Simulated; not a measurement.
**1 ML Ni on Ru(0001), fcc site, 2 substrate layers: which magnetic order is lowest**

Aim: find out whether 1 ML Ni on Ru(0001), fcc site, 2 substrate layers carries moments, and which collinear order costs least.

Method: PBE; plane-wave spin-polarised DFT, collinear, PAW, relaxation of atoms; PAW set soft_1.

## 1. Set-up

The cell holds 3 atoms: 2 Ru and 1 Ni. Its edges and angles: a = 2.706 Å, b = 2.706 Å, c = 18.210 Å, α = 90.0°, β = 90.0°, γ = 120.0°. pseudomorphic film on the measured substrate lattice, hard-sphere layer spacings, unrelaxed, 14 A of vacuum. Vacuum lies along c.

## 2. Coarse relaxation

The atoms that the input leaves free are moved downhill until their forces fall under the threshold; the cell stays fixed.

input.yaml

```yaml
crystal:
  lattice:
    - [2.7058, 0.0, 0.0]
    - [-1.3529, 2.343292, 0.0]
    - [0.0, 0.0, 18.210414]
  atoms:
    - { symbol: Ru, position: [0.0, 0.0, 0.384395] }
    - { symbol: Ru, position: [0.666667, 0.333333, 0.501963] }
    - { symbol: Ni, position: [0.333333, 0.666667, 0.615605], spin: 1.0 }
magnetization:
  spin_polarized: true
kpoints:
  mp_grid: { grid: [10, 10, 1] }
hamiltonian:
  xc: pbe
  pseudopotentials: { kind: paw, paw: { folder: soft_1 } }
scf:
  occupations: { method: fermi_dirac, width: 0.05 }
  lower_state_search: "off"
relax:
  adjacent_minimum: "off"
  f_tol: 0.05
  max_steps: 40
```

On the command line:

```
> dft run input.yaml --threads 4 --pin off --max-ram 8192MiB --backend cpu --events-out ev --progress --plain --runs-dir out
```

Numbers of over 12 decimals in the logs are rounded to 6 here.

What it wrote:

```text
Warning: the atoms were moved onto the symmetric positions of the space group found under crystal.symmetry.tolerance 1.0e-5 (fractional; no operation is sought that the atoms, as they stand in a round, miss by more than twice it, and no atom is moved by as much as it), and the run uses the moved positions. Before a round's move an operation carried an atom to 2.71e-6 Å from where it should land, the largest such dist [...]
Engine: dft, aarch64-unknown-linux-gnu
Pseudopotentials: kind: paw
Pseudopotential: Ru, paw, valence charge 16, recommended cutoff 420 eV (normal), soft_1/Ru.paw
Pseudopotential: Ni, paw, valence charge 18, recommended cutoff 420 eV (normal), soft_1/Ni.paw
Functional definition: PBE
  parameter kappa = 0.804
  parameter beta = 0.066725
  exchange = pbe_x(kappa = kappa, mu = beta*pi^2/3)
  correlation = pbe_c(beta = beta)
Crystal: 3 atoms, lattice volume = 115.463 Å³
Basis set: ecut = 420 eV, 2287 PW (Γ), exchange–correlation on 40×40×250 points (8 copies of the dense FFT grid, shifted against one another)
Bands: 31, of which v1, the nominal top of the filled ones, is band 25 counted from 1 (24 counted from 0)
Symmetry: 6 space group operations
Space group: P3m1 (ITA 156), of the structure as read, at distance tolerance 4.9e-5 Å
Magnetic group: BNS 156.49 (UNI 1279), of the structure as read, at distance tolerance 4.9e-5 Å
k-points: 14 of 100 (time reversal used)
Non-local potential: Ru, projectors of the file, l = 0: 3, l = 1: 2, l = 2: 2, l = 3: 1
Non-local potential: Ni, projectors of the file, l = 0: 3, l = 1: 2, l = 2: 3, l = 3: 1
PAW form: soft (Blöchl's): semilocal exchange-correlation on the pseudo side does not see the compensation charge
PAW one-centre angular grid: Ru, 590 points (default); XC on 64 Gauss nodes
PAW one-centre angular grid: Ni, 590 points (default); XC on 64 Gauss nodes
Initial density: superposition of atomic densities (neutral atoms: chi_scale 0, normalization atom)
Starting moments: Σ|m| = 1 μB on 1 of 3 sites
Initial wavefunctions: pseudopotential atomic-orbital guess
Functional: x = pbe(κ = 0.804, μ = 0.219515), c = pbe(β = 0.066725)
SCF iter   1: F=—  HF=-17599.319534 eV  |F-HF|=—  |Δ(HF+E_count)|=         —  Δρ=1.14e-1 (↑5.07e-2 ↓1.14e-1)  dr2=7.16e1  dr2_m=1.62e0  M=0.051 μB ∫|m|=0.145 μB  β_m=0.30  ethr=3.10e-3  ⟨swp⟩=8.4  Hψ=4283  notcnv=0
preconditioner: auto → LDOS  [metal: Δε(μ)=0.163 eV  Ē_g=5.994 eV  σ=0.050 eV  W_gap=0.46  n_scr=12 (ndim 8)  ℏωp=17.6 eV  f_vac=0.569  D(μ)=2.26/eV (n_scr^D=10)]
spin=Collinear: LDOS preconditioning applied to the charge; magnetization (m = ρ↑ − ρ↓) channel mixes plain (no charge-response kernel on spin).
SCF iter   2: F=—  HF=-17597.234359 eV  |F-HF|=—  |Δ(HF+E_count)|=    2.09e0  Δρ=1.35e-1 (↑1.07e-1 ↓1.35e-1)  dr2=1.10e2  dr2_m=2.33e-1  M=0.847 μB ∫|m|=1.140 μB  β_m=1.00  ethr=3.10e-3  ⟨swp⟩=3.7  Hψ=2274  notcnv=0  defer=12
SCF iter   3: F=—  HF=-17595.719483 eV  |F-HF|=—  |Δ(HF+E_count)|=    1.51e0  Δρ=7.94e-2 (↑1.84e-2 ↓7.94e-2)  dr2=2.17e1  dr2_m=1.38e0  M=0.146 μB ∫|m|=0.320 μB  β_m=0.30  ethr=3.10e-3  ⟨swp⟩=2.9  Hψ=2209  notcnv=0
SCF iter   4: F=—  HF=-17595.108345 eV  |F-HF|=—  |Δ(HF+E_count)|=   6.11e-1  Δρ=1.76e-2 (↑1.76e-2 ↓1.59e-2)  dr2=2.50e0  dr2_m=1.03e-2  M=0.613 μB ∫|m|=0.857 μB  β_m=0.30  ethr=3.10e-3  ⟨swp⟩=2.4  Hψ=1561  notcnv=0  defer=6
SCF iter   5: F=—  HF=-17595.115887 eV  |F-HF|=—  |Δ(HF+E_count)|=   7.54e-3  Δρ=2.65e-2 (↑3.82e-3 ↓2.65e-2)  dr2=1.39e0  dr2_m=2.05e-1  M=0.376 μB ∫|m|=0.575 μB  β_m=0.30  ethr=3.10e-3  ⟨swp⟩=2.0  Hψ=1018  notcnv=0  defer=5
SCF iter   6: F=—  HF=-17595.104932 eV  |F-HF|=—  |Δ(HF+E_count)|=   1.10e-2  Δρ=6.62e-3 (↑6.62e-3 ↓2.89e-3)  dr2=2.33e-1  dr2_m=9.07e-3  M=0.519 μB ∫|m|=0.736 μB  β_m=1.00  ethr=2.78e-3  ⟨swp⟩=1.5  Hψ=1079  notcnv=0  defer=3
SCF iter   7: F=—  HF=-17595.110110 eV  |F-HF|=—  |Δ(HF+E_count)|=   5.18e-3  Δρ=3.75e-3 (↑3.75e-3 ↓2.37e-3)  dr2=9.00e-2  dr2_m=7.04e-4  M=0.517 μB ∫|m|=0.735 μB  β_m=0.30  ethr=4.65e-4  ⟨swp⟩=1.6  Hψ=1081  notcnv=0  defer=3
SCF iter   8: F=—  HF=-17595.110637 eV  |F-HF|=—  |Δ(HF+E_count)|=   5.27e-4  Δρ=5.72e-3 (↑1.11e-3 ↓5.72e-3)  dr2=6.18e-2  dr2_m=1.17e-2  M=0.470 μB ∫|m|=0.680 μB  β_m=0.30  ethr=1.80e-4  ⟨swp⟩=2.0  Hψ=1166  notcnv=0  defer=3
Mixer restart at iter 8: flushing history
spin-set hold released at iteration 8 (site moments contracting): the magnetisation degrees of freedom join the quasi-Newton model from the next iteration; the mixer history was flushed
SCF iter   9: F=—  HF=-17595.110987 eV  |F-HF|=—  |Δ(HF+E_count)|=   3.49e-4  Δρ=4.48e-3 (↑9.31e-4 ↓4.48e-3)  dr2=4.28e-2  dr2_m=7.38e-3  M=0.469 μB ∫|m|=0.676 μB  β_m=0.55  ethr=1.24e-4  ⟨swp⟩=1.6  Hψ=940  notcnv=0  defer=3
SCF iter  10: F=—  HF=-17595.111755 eV  |F-HF|=—  |Δ(HF+E_count)|=   7.68e-4  Δρ=1.90e-3 (↑6.12e-4 ↓1.90e-3)  dr2=7.62e-3  dr2_m=4.61e-4  M=0.465 μB ∫|m|=0.659 μB  β_m=0.48  ethr=8.57e-5  ⟨swp⟩=1.5  Hψ=880  notcnv=0  defer=3
SCF iter  11: F=—  HF=-17595.111352 eV  |F-HF|=—  |Δ(HF+E_count)|=   4.03e-4  Δρ=3.02e-4 (↑2.73e-4 ↓3.02e-4)  dr2=1.85e-4  dr2_m=4.67e-5  M=0.466 μB ∫|m|=0.656 μB  β_m=0.72  ethr=1.52e-5  ⟨swp⟩=1.7  Hψ=1001  notcnv=0  defer=3
SCF iter  12: F=—  HF=-17595.111963 eV  |F-HF|=—  |Δ(HF+E_count)|=   6.11e-4  Δρ=1.74e-4 (↑1.74e-4 ↓1.57e-4)  dr2=9.25e-5  dr2_m=5.35e-6  M=0.470 μB ∫|m|=0.659 μB  β_m=0.76  ethr=3.69e-7  ⟨swp⟩=2.2  Hψ=1375  notcnv=0  defer=2
iter 13 did not close the SCF: its close was put off for a magnetic moment that had not settled (scf_convergence_deferred on its scf_iter line)
SCF iter  13: F=-17595.112007 eV  HF=-17595.112011 eV  |F-HF|=4.00e-6  |Δ(HF+E_count)|=   4.84e-5  Δρ=7.91e-5 (↑7.91e-5 ↓3.77e-5)  dr2=5.54e-6  dr2_m=2.40e-6  M=0.473 μB ∫|m|=0.661 μB  β_m=0.85  ethr=1.25e-7  ⟨swp⟩=4.5  Hψ=2795  notcnv=0
iter 14 did not close the SCF: its close was put off for a magnetic moment that had not settled (scf_convergence_deferred on its scf_iter line)
SCF iter  14: F=-17595.112011 eV  HF=-17595.112013 eV  |F-HF|=1.80e-6  |Δ(HF+E_count)|=   2.06e-6  Δρ=5.17e-5 (↑5.17e-5 ↓3.49e-5)  dr2=2.82e-6  dr2_m=1.58e-6  M=0.475 μB ∫|m|=0.664 μB  β_m=0.86  ethr=1.11e-8  ⟨swp⟩=2.0  Hψ=2858  notcnv=0
SCF iter  15: F=-17595.112005 eV  HF=-17595.112015 eV  |F-HF|=9.64e-6  |Δ(HF+E_count)|=   1.62e-6  Δρ=3.62e-5 (↑2.14e-5 ↓3.62e-5)  dr2=1.07e-5  dr2_m=3.15e-7  M=0.479 μB ∫|m|=0.669 μB  ethr=5.65e-9  ⟨swp⟩=1.8  Hψ=3114  notcnv=0
SCF 1 converged in 15 iterations: F = -17595.112005 eV  dr2 = 1.07e-5
[...]
relax step   1: F+E_penalty+E_count = -17595.11200516 eV  Δ(F+E_penalty+E_count) = +0.000e0 eV  max|allowed force component| = 1.001e0 eV/Å  Δτ_max = 0.0000 Å  (15 SCF iters, dr2 threshold 6.25e-5 eV, accepted)
[...]
relax step   2: F+E_penalty+E_count = -17595.14049298 eV  Δ(F+E_penalty+E_count) = -2.849e-2 eV  max|allowed force component| = 9.461e-1 eV/Å  Δτ_max = 0.1238 Å  (9 SCF iters, dr2 threshold 6.26e-5 eV, accepted)
[...]
relax step   4: F+E_penalty+E_count = -17595.17122737 eV  Δ(F+E_penalty+E_count) = -6.208e-7 eV  max|allowed force component| = 4.182e-2 eV/Å  Δτ_max = 0.0000 Å  (8 SCF iters, accepted)
SCF converged after 8 iterations
Magnetization: 0.3889 μB (25.1944 up, 24.8056 down)
Absolute magnetization: 0.6183 μB (∫|ρ↑−ρ↓|, with the PAW one-centre terms)
Spin contamination: 0.0568 ħ² per cell (⟨S²⟩ above its minimum at these occupations)
Per-site moments (μB) at R_I (Å): [(-0.080104, 1.058432), (0.054874, 1.058432), (0.429717, 1.064216)]
Free energy (F): -17595.171227 eV
Harris-Foulkes:  -17595.171227 eV  (|F-HF|=4.91e-10)
Internal energy: -17595.135998 eV  (E = F + TS)
E sigma→0 (E₀):  -17595.153613 eV
Entropy (-TS):   -0.035229 eV (-11.743 meV/atom)
Fermi energy:    4.054639 eV
--- Per-component energies (eV) ---
  E_band       = -1251.904108
  E_kinetic    = 1254.639287
  E_local      = -54641.711972  (includes V_loc(G=0)·N_el)
  E_nonlocal   = 712.322307
  E_hartree    = 26585.011511
  E_xc         = -448.871180
  E_vxc        = -570.068826  (∫ρ·V_xc dr)
  E_paw        = -8663.127286  (= ΣΔE_a)
  E_vpaw       = -1177.120041  (= ΣTr[D̂ρ^β])
  E_aug_tail   = 0.002247  (compensation charges beyond the density's cutoff)
  E_ewald      = 17606.599088
  E_smearing   = -0.035229  (= −TS)
  E_closure    = 0.000000  (closes the sum)
  Σ components = -17595.171227   (vs F -17595.171227, Δ=0.00e0)
--- Forces (eV/Å), atoms counted from 1 ---
  atom   1  Ru     0.00000000     0.00000000     0.00599716
  atom   2  Ru    -0.00000000    -0.00000000    -0.04182792
  atom   3  Ni     0.00000000    -0.00000000     0.03582074
  max |Σ_I F_I| component: 1.00e-5 eV/Å
--- Relaxed structure (4 steps of the walk, 4 accepted, 0 SCFs on fresh bases) ---
  F+E_penalty+E_count = -17595.17122737 eV   max|allowed force component| = 4.182e-2 eV/Å
  atoms:
    - { symbol: Ru, position: [2.0712998753720078e-18, 0, 0.388553] }
    - { symbol: Ru, position: [0.666667, 0.333333, 0.500331] }
    - { symbol: Ni, position: [0.333333, 0.666667, 0.613079] }
```

Wall time 10 s (4 threads of Arm Neoverse V2, shared host); peak memory 0.42 GiB.

Step by step:

| step | energy less that of the first step (eV) | largest force component (eV/Å) |
| --- | --- | --- |
| 1 | 0.0000 | 1.0006 |
| 2 | -0.0285 | 0.9461 |
| 3 | -0.0592 | 0.0417 |
| 4 | -0.0592 | 0.0418 |

The run keeps the 6 symmetry operations that it works with, so distortions that break them were not tested.

The atoms that moved most (Å):

| atom | dx | dy | dz | length |
| --- | --- | --- | --- | --- |
| Ru1 | 0.000 | 0.000 | 0.076 | 0.076 |
| Ni3 | 0.000 | 0.000 | -0.046 | 0.046 |
| Ru2 | 0.000 | 0.000 | -0.030 | 0.030 |

Final coordinates:

```cif
data_structure
_symmetry_space_group_name_H-M 'P 1'
_symmetry_Int_Tables_number 1
_cell_length_a 2.7058
_cell_length_b 2.7058
_cell_length_c 18.2104
_cell_angle_alpha 90.000
_cell_angle_beta 90.000
_cell_angle_gamma 120.000
_cell_volume 115.46
loop_
_atom_site_label
_atom_site_type_symbol
_atom_site_fract_x
_atom_site_fract_y
_atom_site_fract_z
_atom_site_occupancy
Ru1 Ru 0.00000 0.00000 0.38855 1
Ru2 Ru 0.66667 0.33333 0.50033 1
Ni3 Ni 0.33333 0.66667 0.61308 1
```

The relaxation ends 20 meV an atom lower, with a largest force component of 0.042 eV/Å.

## 3. Relaxing the structure

The relaxation goes on from the geometry reached so far.

input.yaml, the sections that differ from step 2:

```yaml
crystal:
  lattice:
    - [2.70580027, 0.0, 0.0]
    - [-1.35290013, 2.34329177, 0.0]
    - [0.0, 0.0, 18.210414]
  atoms:
    - { symbol: Ru, position: [0.0, 0.0, 0.38855315] }
    - { symbol: Ru, position: [0.66666667, 0.33333333, 0.50033127] }
    - { symbol: Ni, position: [0.33333333, 0.66666667, 0.61307858], spin: 1.0 }
kpoints:
  mp_grid: { grid: [14, 14, 1] }
relax:
  adjacent_minimum: "off"
  f_tol: 0.01
  max_steps: 60
# magnetization, hamiltonian, scf: as in step 2
```

What it wrote:

```text
[...]
Crystal: 3 atoms, lattice volume = 115.463 Å³
Basis set: ecut = 420 eV, 2287 PW (Γ), exchange–correlation on 40×40×250 points (8 copies of the dense FFT grid, shifted against one another)
Bands: 31, of which v1, the nominal top of the filled ones, is band 25 counted from 1 (24 counted from 0)
Symmetry: 6 space group operations
[...]
k-points: 24 of 196 (time reversal used)
[...]
Starting moments: Σ|m| = 1 μB on 1 of 3 sites
[...]
SCF iter   1: F=—  HF=-17599.335605 eV  |F-HF|=—  |Δ(HF+E_count)|=         —  Δρ=1.13e-1 (↑4.93e-2 ↓1.13e-1)  dr2=6.72e1  dr2_m=1.60e0  M=0.063 μB ∫|m|=0.132 μB  β_m=0.30  ethr=3.10e-3  ⟨swp⟩=8.8  Hψ=7571  notcnv=0
[...]
SCF iter  16: F=-17595.169190 eV  HF=-17595.169190 eV  |F-HF|=3.36e-8  |Δ(HF+E_count)|=   6.71e-8  Δρ=5.45e-6 (↑4.50e-6 ↓5.45e-6)  dr2=9.07e-8  dr2_m=1.53e-8  M=0.464 μB ∫|m|=0.632 μB  ethr=2.81e-9  ⟨swp⟩=2.5  Hψ=5031  notcnv=0
SCF 1 converged in 16 iterations: F = -17595.169190 eV  dr2 = 9.07e-8
[...]
relax step   1: F+E_penalty+E_count = -17595.16919001 eV  Δ(F+E_penalty+E_count) = +0.000e0 eV  max|allowed force component| = 2.204e-1 eV/Å  Δτ_max = 0.0000 Å  (16 SCF iters, dr2 threshold 2.50e-6 eV, accepted)
[...]
relax step   2: F+E_penalty+E_count = -17595.17071632 eV  Δ(F+E_penalty+E_count) = -1.526e-3 eV  max|allowed force component| = 7.793e-2 eV/Å  Δτ_max = 0.0151 Å  (9 SCF iters, dr2 threshold 3.04e-6 eV, accepted)
[...]
relax step   4: F+E_penalty+E_count = -17595.17106534 eV  Δ(F+E_penalty+E_count) = -9.823e-11 eV  max|allowed force component| = 2.330e-3 eV/Å  Δτ_max = 0.0000 Å  (2 SCF iters, accepted)
SCF converged after 2 iterations
Magnetization: 0.4558 μB (25.2279 up, 24.7721 down)
Absolute magnetization: 0.6259 μB (∫|ρ↑−ρ↓|, with the PAW one-centre terms)
[...]
Per-site moments (μB) at R_I (Å): [(-0.053928, 1.064251), (0.075724, 1.061847), (0.441671, 1.061847)]
Free energy (F): -17595.171065 eV
[...]
Internal energy: -17595.133367 eV  (E = F + TS)
E sigma→0 (E₀):  -17595.152216 eV
Entropy (-TS):   -0.037698 eV (-12.566 meV/atom)
Fermi energy:    4.118234 eV
[...]
--- Forces (eV/Å), atoms counted from 1 ---
  atom   1  Ru    -0.00000000     0.00000000    -0.00086142
  atom   2  Ru     0.00000000     0.00000000     0.00232536
  atom   3  Ni     0.00000000    -0.00000000    -0.00147837
  max |Σ_I F_I| component: 1.44e-5 eV/Å
--- Relaxed structure (4 steps of the walk, 4 accepted, 0 SCFs on fresh bases) ---
  F+E_penalty+E_count = -17595.17106534 eV   max|allowed force component| = 2.330e-3 eV/Å
  atoms:
    - { symbol: Ru, position: [-2.5791814971638497e-19, 0, 0.388035] }
    - { symbol: Ru, position: [0.666667, 0.333333, 0.500788] }
    - { symbol: Ni, position: [0.333333, 0.666667, 0.613139] }
```

Wall time 14 s (4 threads); peak memory 0.46 GiB.

Step by step:

| step | energy less that of the first step (eV) | largest force component (eV/Å) |
| --- | --- | --- |
| 1 | 0.0000 | 0.2204 |
| 2 | -0.0015 | 0.0779 |
| 3 | -0.0019 | 0.0023 |
| 4 | -0.0019 | 0.0023 |

Forces are held to the 6 operations that the run works with; a distortion that breaks them can't arise in this run.

Final coordinates:

```cif
data_structure
_symmetry_space_group_name_H-M 'P 1'
_symmetry_Int_Tables_number 1
_cell_length_a 2.7058
_cell_length_b 2.7058
_cell_length_c 18.2104
_cell_angle_alpha 90.000
_cell_angle_beta 90.000
_cell_angle_gamma 120.000
_cell_volume 115.46
loop_
_atom_site_label
_atom_site_type_symbol
_atom_site_fract_x
_atom_site_fract_y
_atom_site_fract_z
_atom_site_occupancy
Ru1 Ru 0.00000 0.00000 0.38804 1
Ru2 Ru 0.66667 0.33333 0.50079 1
Ni3 Ni 0.33333 0.66667 0.61314 1
```

The relaxation ends 0.6 meV an atom lower, with a largest force component of 0.0023 eV/Å.

(Continued in part 2 of 2.)

[Logs and program files are shortened in this print: banners, set-up blocks, solver, clock and traceback lines can be left out without a mark of their own.]

[Logs are printed without paths, hosts, clocks, repeated set-up lines and the standing remarks that a program may print on its own settings, such as how far it seeks lower states.]

[Hosts, paths, dates, database ids (printed as entryN), source tags and the programs' standing remarks are cut or masked in the printed files.]

[Where a cell is said to come from a database of computed structures, the database is the Materials Project.]
